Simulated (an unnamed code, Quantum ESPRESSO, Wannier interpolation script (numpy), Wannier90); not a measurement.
## Turning the moments of 1 ML V on Ta(001), 1 substrate layers

The moments of 1 ML V on Ta(001), 1 substrate layers are set along different axes. Does the Hall vector follow them, and does its size change?

Program: the unnamed code. Level of theory: PBE, plane waves, spinors with spin–orbit coupling; Wannier interpolation. Results are calculated unless marked as measured.

### 1. Starting point

The cell holds 2 atoms: 1 Ta and 1 V. Cell: a = 3.303 Å, b = 3.303 Å, c = 15.490 Å, α = 90.0°, β = 90.0°, γ = 90.0°. pseudomorphic film on a typed substrate lattice, hard-sphere layer spacings, unrelaxed, 14 A of vacuum. Vacuum lies along c.

 

### 2. Self-consistent run, the unnamed code

Anomalous and spin Hall currents need spin–orbit coupling here, so the states are spinors from the start. The run fixes the density and the energy scale for the windows of the Wannier step. With the coupling on, the direction of the moments lowers the symmetry and decides which components may be finite. A path through the zone is solved too, as a test for the model.

Starting order: parallel moments, majority spin along (0.00, 0.00, 1.00).

File input.yaml:

```yaml
crystal:
  lattice:
    - [3.30256, 0.0, 0.0]
    - [0.0, 3.30256, 0.0]
    - [0.0, 0.0, 15.489875]
  atoms:
    - { symbol: Ta, position: [0.0, 0.0, 0.451908] }
    - { symbol: V, position: [0.5, 0.5, 0.548092], spin: 1.5, spin_axis: [0.0, 0.0, 1.0] }
kpoints:
  mp_grid: { grid: [6, 6, 1] }
  band_path:
    path: [[0.0, 0.0, 0.0], [0.0, 0.5, 0.0], [0.5, 0.5, 0.0], [0.0, 0.0, 0.0]]
    npoints: 15
scf:
  occupations: { method: fermi_dirac, width: 0.05 }
  n_extra_bands: 28
  max_iter: 120
hamiltonian:
  xc: pbe
  pseudopotentials: { kind: nc_fr }
magnetization:
  noncollinear: true
  spin_orbit: true
basis:
  ecutwfc: 910.0
output:
  write_bands: true
  eigenvalues: true
checkpoint:
  write: ck
```

The run is started by

```
dft run input.yaml --threads 2 --pin off --max-ram 6144MiB --backend cpu --events-out ev --progress --plain --runs-dir out
```

Numbers of over 12 decimals in the logs are rounded to 6 here.

What it wrote:

```text
Warning: basis.ecutwfc = 910 eV is below the records' recommended 1142.878222 eV, and the density's cutoff is lower with it unless basis.ecutrho_ratio is high enough to keep the records' density cutoff: compare with a run at a higher cutoff
scf.n_extra_bands = 28 over 26 filled bands (N_el = 26.0): the run solves 54 bands
Engine: dft, aarch64-unknown-linux-gnu
Pseudopotentials: kind: nc_fr
[...]
k-point 0: bands = [... 22 lower, 0.0816, 0.1880, 0.2381, 0.3164, 0.4512, 1.0919, 1.2746, 1.5436, ... 24 higher]
  k-point 1: bands = [... 22 lower, 0.0134, 0.0423, 0.1111, 0.2375, 0.6599, 0.8920, 1.3168, 1.4514, ... 24 higher]
  k-point 2: bands = [... 22 lower, -0.3096, -0.2606, -0.1473, -0.0270, 0.7294, 0.9263, 1.1085, 1.5216, ... 24 higher]
  k-point 9: bands = [... 22 lower, -0.5155, -0.3296, 0.8051, 0.9032, 1.3509, 1.6089, 1.7713, 1.9721, ... 24 higher]
[key lines of the parts left out:]
SCF converged after 19 iterations
Magnetization: |M| = 1.5845 μB,  M = (+0.0000, -0.0000, +1.5845) μB
Free energy (F): -3779.500268 eV
Fermi energy:    0.469354 eV
```

Run time: 2.2 min. Hardware: 2 threads of Arm Neoverse V2, shared host; peak memory 1.6 GiB.

Read from the output:

```yaml
fermi_energy: 0.4694 eV
magnetization: 1.584 μB
```

The run ends ferromagnetic, in the typed pattern.

The cutoff lies under the one recommended for these potentials, to save time; total energies need not be converged at it.

### 3. Wannier functions

Hall sums need up to millions of k-points, far too many to solve directly. Wannier functions carry the Hamiltonian from a coarse mesh to any point. States in the frozen window are kept exactly on the mesh, and the wide outer window gives the s and p orbitals states to project on.

Trial orbitals: Ta 6s, Ta 6p, Ta 5d, V 4s, V 4p and V 3d (36 spinor functions). The windows are counted from the Fermi energy of the run before: outer to 38.0 eV above it, frozen to 3.0 eV.

input.yaml, the sections that differ from step 2:

```yaml
kpoints:
  mp_grid: { grid: [6, 6, 1] }
checkpoint:
  read: ck
  post_process_only: true
output:
  wannier:
    kmesh: [4, 4, 1]
    projections:
      - { species: Ta, l: s, shell: 6 }
      - { species: Ta, l: p, shell: 6 }
      - { species: Ta, l: d, shell: 5 }
      - { species: V, l: s, shell: 4 }
      - { species: V, l: p, shell: 4 }
      - { species: V, l: d, shell: 3 }
    seedname: w
    disentanglement: { window: [-5.14, 38.47], frozen_window: [-5.14, 3.47] }
# crystal, scf, hamiltonian, magnetization, basis: as in step 2
```

What it wrote:

```text
[...]
Ta: the file doesn't list 6p, so it is added from the neutral free atom
V: the file doesn't list 4p, so it is added from the neutral free atom
[...]
Crystal: 2 atoms, lattice volume = 168.947 Å³
Basis set: ecut = 910 eV, 10529 PW (Γ)
Bands: 54, of which v1, the nominal top of the filled ones, is band 26 counted from 1 (25 counted from 0)
Symmetry: 4 space group operations + 4 with time reversal
[...]
--- Band table (eV; the first three rows and the last of 10) ---
  k-point 0: bands = [... 22 lower, 0.0816, 0.1880, 0.2381, 0.3164, 0.4512, 1.0919, 1.2746, 1.5436, ... 24 higher]
  k-point 1: bands = [... 22 lower, 0.0134, 0.0423, 0.1111, 0.2375, 0.6599, 0.8920, 1.3168, 1.4514, ... 24 higher]
  k-point 2: bands = [... 22 lower, -0.3096, -0.2606, -0.1473, -0.0270, 0.7294, 0.9263, 1.1085, 1.5216, ... 24 higher]
  k-point 9: bands = [... 22 lower, -0.5155, -0.3296, 0.8051, 0.9032, 1.3509, 1.6089, 1.7713, 1.9721, ... 24 higher]
[key lines of the parts left out:]
Magnetization: |M| = 1.5845 μB,  M = (+0.0000, -0.0000, +1.5845) μB
Free energy (F): -3779.500268 eV
Fermi energy:    0.469354 eV
```

Run time: 7.3 min. Hardware: 2 threads; peak memory 3 GiB.

The run warns that some states missed the solver's threshold; the test on the path below shows whether that reached the model.

The run wrote the overlaps, projections and energies for the next step.

### 4. Berry-phase sums

Now the model is summed over the zone. Several meshes show the convergence; the finer ones use the symmetry of the state to skip equivalent points.

A script picks the subspace from the projections, lowers the spread by a short descent, and takes spin and orbital operators from the orthonormalised projections. Pairs of states closer than 0.02 eV are damped in the spin and orbital sums (the key broadening serves the optics alone). Meshes are rounded to multiples of the Wannier mesh, and the results are averaged over the point group, which imposes its zeros and equalities. The tops of the windows are set anew from the energies on the Wannier mesh. The key l_leaves_out drops the listed p shells from the orbital operator. The cell holds 15.5 Å along the normal, vacuum included. Logs give S/cm of that cell; tables and results give the sheet's conductance, and components with a current or field along the normal have no meaning. The axis is that of the majority spin, which the programs print as a positive magnetization.

File berry.in:

```
seed = w
model = projections
fermi_energy = 0.46935
temperature = 200
threads = 2
electrons = 10
moments = -0.000 -0.000 -0.300  0.000 0.000 1.799
meshes = 48 48 1  104 104 1  160 160 1
reduce_mesh = true
outer_window = -5.14 38.38
frozen_window = -5.14 3.47
subspace_iterations = 15
spread_steps = 150
start = atomic
l_leaves_out = 2 5  # p shells of the metals
broadening = 0.1
plane = -0.5 -0.5 -0.0  1 0 0  0 1 0
plane_points = 61
node_window = 0.2
node_mesh = 14
tight_binding_limit = true
bands_file = bands.tsv
path = 0 0 0  0 0.5 0  0.5 0.5 0  0 0 0
check_window = 1.5
```

The run is started by

```
python berry.py berry.in
```

What it wrote:

```text
Wannier interpolation of Berry-phase quantities

 bands 230, functions 36, k-points 16 (4 4 1), neighbours 6
 states in the outer window: 185 to 213; frozen: 20 to 22
 subspace: Omega_I = 35.6942 A^2 after 15 iterations; least singular value of the projections 1.09e-01; spread descent 41 steps; share on the trial orbitals 0.9562
 total spread 50.2687 A^2
   n      centre (A)                     spread (A^2)
   1    0.0000    0.0000    7.8147     1.2559
   2    0.0000    0.0000    7.8099     1.2932
   3    0.0000    0.0000    5.6380     1.7906
   4    0.0000    0.0000    5.6290     1.7751
   5    0.0000    0.0000    6.4063     1.9833
   6    0.0000    0.0000    6.3847     1.9840
[...]
sums are averaged over 8 operations of the point group (4 with time reversal)
 Fermi level of the model for 10 electrons at 200 K: 0.4952 eV (+26 meV from the typed one)

 bands on the path within 1.5 eV of the Fermi level: miss against the run's own, r.m.s. 23.9 meV, largest 128 meV (980 levels)
 model ready after 8 s

 anomalous Hall conductivity at the Fermi level (S/cm)
   mesh            T = 0: yz          zx          xy    |  T: yz          zx          xy       seconds   points summed
   48   48    1          0.0         0.0      -166.9  |         0.0         0.0      -125.5       2.7      2304
  104  104    1          0.0         0.0       -81.2  |         0.0         0.0      -110.6       2.0      1680
  160  160    1          0.0         0.0       -94.5  |         0.0         0.0      -109.2       4.5      3696
 mesh 48 48 1: spin Hall z:xy x:yz y:zx     -30.1      -3.4     -37.3; orbital    1151.8    -117.8     481.7; Nernst   0.000   0.000  -0.826
 mesh 104 104 1: spin Hall z:xy x:yz y:zx     -27.1      -3.6     -37.0; orbital    1157.1    -117.4     482.0; Nernst   0.000   0.000  -0.966
 mesh 160 160 1: spin Hall z:xy x:yz y:zx     -26.6      -3.6     -37.0; orbital    1157.1    -117.4     482.0; Nernst   0.000   0.000  -0.953
 without the off-diagonal position elements, mesh 104 104 1, at T:         0.0         0.0      -113.4
 largest part removed by the averaging on the shifted mesh 48 48 1 (noise of model and mesh): ahc 0, shc 1, ohc 9

 at the Fermi level, T = 200 K: states below 10.000, density of states 1.577 /eV a cell
 anomalous Nernst conductivity yz zx xy (A/(m K)):     0.000     0.000    -0.953
 plasma energies xx yy zz (eV):    1.878    1.878    0.000
 spin moment of the model (muB):    0.000    0.000    1.643
 orbital moment about the atoms (muB):   0.0000   0.0000  -0.0501
 spin Hall conductivity ((hbar/e) S/cm); rows current, columns field
   x         0.0        0.0        0.0
             0.0        0.0       -3.6
             0.0       37.0        0.0
   y         0.0        0.0        3.6
             0.0        0.0        0.0
           -37.0        0.0        0.0
   z         0.0      -26.6        0.0
            26.6        0.0        0.0
             0.0        0.0        0.0
 orbital (atom-centred) Hall conductivity ((hbar/e) S/cm); rows current, columns field
   x         0.0        0.0        0.0
             0.0        0.0     -117.4
             0.0     -482.0        0.0
   y         0.0        0.0      117.4
             0.0        0.0        0.0
           482.0        0.0        0.0
   z         0.0     1157.1        0.0
         -1157.1        0.0        0.0
             0.0        0.0        0.0
 Berry curvature dipole D_ab:   0.0000   0.0192   0.0000  -0.0192   0.0000   0.0000   0.0000   0.0000   0.0000

[...]
curvature map on 61 x 61 points: largest |Omega| x y z (A^2)       20.1       20.1      411.7

 touching points of neighbouring bands within 0.2 eV: 0 found (0 s; the search isn't exhaustive)
    k (fractional)              lower band  E-EF (eV)  Chern number

 done after 21 s
```

Wall time 22 s (2 threads); peak memory 0.42 GiB; 33 s of CPU time.

Counting electrons on the dense mesh moves the Fermi energy by +26 meV from the typed one; the mesh and smearing of the self-consistent run and the miss of the model all enter. All sums of the script use the moved value.

The model follows the run's bands within 1.5 eV of the Fermi energy to 24 meV r.m.s. and 128 meV at worst, inside the 50 and 400 meV that were set as limits.

On the meshes from coarse to fine the Hall conductance at 200 K reads -0.502, -0.442 and -0.437 e²/h. The last step changes it by about 1 %.

On the meshes from coarse to fine the spin Hall component z:xy at 200 K reads -0.120, -0.108 and -0.106 (hbar/e) e²/h. The value is small, and the last step changes it by about 0.002.

T = 200 K, mesh [160, 160, 1]. Table of anomalous Hall conductivity, xy by shift of the Fermi energy, zero at the neutral filling:

```tsv
shift of the Fermi energy (eV)	anomalous Hall conductivity, xy (e²/h)
-1.50	-0.016
-1.40	-0.906
-1.30	-0.485
-1.20	0.126
-1.10	-0.818
-1.00	-2.28
-0.90	-0.903
-0.80	-1.97
-0.65	0.573
-0.55	0.599
-0.45	1.26
-0.35	1.24
-0.25	-0.884
-0.15	-1.04
-0.05	-0.925
0.00	-0.437
0.05	-0.14
0.15	0.138
0.25	0.688
0.35	-0.078
0.45	-1.21
0.55	-0.865
0.65	1.21
0.80	2.50
0.90	2.62
1.00	2.19
1.10	1.51
1.20	0.661
1.30	-0.717
1.40	0.315
1.50	0.558
```

T = 200 K, mesh [160, 160, 1]. Table of spin Hall conductivity, z:xy by shift of the Fermi energy, zero at the neutral filling:

```tsv
shift of the Fermi energy (eV)	spin Hall conductivity, z:xy ((hbar/e) e²/h)
-1.50	0.122
-1.35	-0.164
-1.20	0.16
-1.05	0.339
-0.95	0.799
-0.80	0.827
-0.65	0.539
-0.50	-0.381
-0.35	-0.535
-0.20	0.499
-0.05	0.091
0.00	-0.106
0.05	-0.12
0.20	-0.142
0.35	-0.098
0.50	0.136
0.65	0
0.80	0.015
0.95	-0.612
1.05	0.743
1.20	0.241
1.35	-0.481
1.50	-0.02
```

### 5. The state with spin–orbit coupling, the unnamed code

The moments are set along another axis, and the chain is run anew.

Starting order: parallel moments, majority spin along (1.00, 0.00, 0.00).

input.yaml, the sections that differ from step 3:

```yaml
crystal:
  lattice:
    - [3.30256, 0.0, 0.0]
    - [0.0, 3.30256, 0.0]
    - [0.0, 0.0, 15.489875]
  atoms:
    - { symbol: Ta, position: [0.0, 0.0, 0.451908] }
    - { symbol: V, position: [0.5, 0.5, 0.548092], spin: 1.5, spin_axis: [1.0, 0.0, 0.0] }
kpoints:
  mp_grid: { grid: [6, 6, 1] }
  band_path:
    path: [[0.0, 0.0, 0.0], [0.0, 0.5, 0.0], [0.5, 0.5, 0.0], [0.0, 0.0, 0.0]]
    npoints: 15
output:
  write_bands: true
  eigenvalues: true
checkpoint:
  write: ck
# scf, hamiltonian, magnetization, basis: as in step 3
```

The run is started by

```
dft run input.yaml --threads 2 --pin off --max-ram 6144MiB --backend cpu --events-out ev --progress --plain --runs-dir out
```

What it wrote:

```text
[...]
Crystal: 2 atoms, lattice volume = 168.947 Å³
Basis set: ecut = 910 eV, 10529 PW (Γ)
Bands: 54, of which v1, the nominal top of the filled ones, is band 26 counted from 1 (25 counted from 0)
Symmetry: 2 space group operations + 2 with time reversal
[...]
k-points: 24 of 36
[...]
k-point 0: bands = [... 22 lower, 0.0803, 0.1853, 0.2700, 0.2741, 0.4599, 1.0990, 1.2485, 1.5514, ... 24 higher]
  k-point 1: bands = [... 22 lower, -0.0207, 0.0145, 0.0883, 0.2597, 0.7053, 0.9165, 1.3687, 1.4018, ... 24 higher]
  k-point 2: bands = [... 22 lower, -0.2861, -0.2667, -0.2130, -0.0518, 0.6965, 0.9480, 1.1484, 1.5403, ... 24 higher]
  k-point 23: bands = [... 22 lower, -0.6185, -0.0783, 0.1084, 0.3543, 0.7191, 1.0707, 1.4249, 1.6210, ... 24 higher]
[key lines of the parts left out:]
SCF converged after 19 iterations
Magnetization: |M| = 1.5734 μB,  M = (+1.5734, -0.0000, +0.0000) μB
Free energy (F): -3779.498572 eV
Fermi energy:    0.463841 eV
```

Run time: 3.5 min. Hardware: 2 threads; peak memory 1.7 GiB.

Read from the output:

```yaml
fermi_energy: 0.4638 eV
magnetization: 1.573 μB
```

The run ends ferromagnetic, in the typed pattern.

(Continued in part 2 of 2.)

[Logs and program files are shortened in this print: banners, set-up blocks, solver, clock and traceback lines can be left out without a mark of their own.]

[Logs are printed without paths, hosts, clocks, repeated set-up lines and the standing remarks that a program may print on its own settings, such as how far it seeks lower states.]

[Hosts, paths, dates, database ids (printed as entryN), source tags and the programs' standing remarks are cut or masked in the printed files.]

[Where a cell is said to come from a database of computed structures, the database is the Materials Project.]

[Lattice constants of own cells that a recipe calls measured were typed without a cited source.]

[This study's Quantum ESPRESSO runs used version 7.5.]
